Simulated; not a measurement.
Computed results, one entry a study.

### SnSeS monolayer, Janus: phonons and vibrational spectra

The cell holds 3 atoms: 1 Sn, 1 S and 1 Se. Cell: a = 3.694 Å, b = 3.694 Å, c = 30.000 Å, α = 90.0°, β = 90.0°, γ = 120.0°. Vacuum lies along c.

| Property | Result |
| --- | --- |
| method | DFT LDA, scalar-relativistic, plane waves, PAW |
| program | unnamed code |
| settings of one run | cutoff 420 eV, 12×12×1 k-mesh, 6×6×1 q-mesh, fixed occupations |
| cost | 5 runs, 8.3 min in all on 8 threads of Intel Xeon 6975P-C (Granite Rapids), shared host (the runs of this entry) |
| notes | Values taken over the cell’s volume include its vacuum. The program’s warnings: phonon interpolation lacks quadrupole term and vibrations at or below zero. In a sheet or slab the interpolated bending branch near Γ is rough, since the rotational sum rule isn’t imposed. The program warns that the interpolation holds no quadrupole term, so branches close to Γ can be off in this crystal. Spin-orbit coupling is left out, which can matter for the heavy elements here. The starting cell was built on a prototype and not taken from a measurement. These are harmonic frequencies at zero temperature: anharmonic shifts, linewidths and thermal expansion are left out. |
| space group after relaxation (within 0.01 Å) | P3m1 |
| area per atom | 3.94 Å² |
| gap on the k-mesh | 0.844 eV |
| highest optical mode at the zone centre (no LO-TO term) | 330 cm⁻¹ |
| lowest optical zone-centre mode | 136 cm⁻¹ |
| largest Born charge (third of the trace) | 3.34 e |
| lowest mode on the q mesh (acoustic modes at Γ apart) | 18.8 cm⁻¹ |
| highest frequency on the path or at a solved wavevector | 330 cm⁻¹ |
| imaginary modes on the 6×6×1 q mesh | none |

The structure is a minimum as far as tested: no mode is imaginary at the 7 irreducible wavevectors of the 6×6×1 mesh, and the softest away from the acoustic zeros lies at 19 cm⁻¹. Without the field, the optical modes at Γ span 136 to 330 cm⁻¹.

[Hosts, paths, dates, database ids (printed as entryN), source tags and the programs' standing remarks are cut or masked in the printed files.]
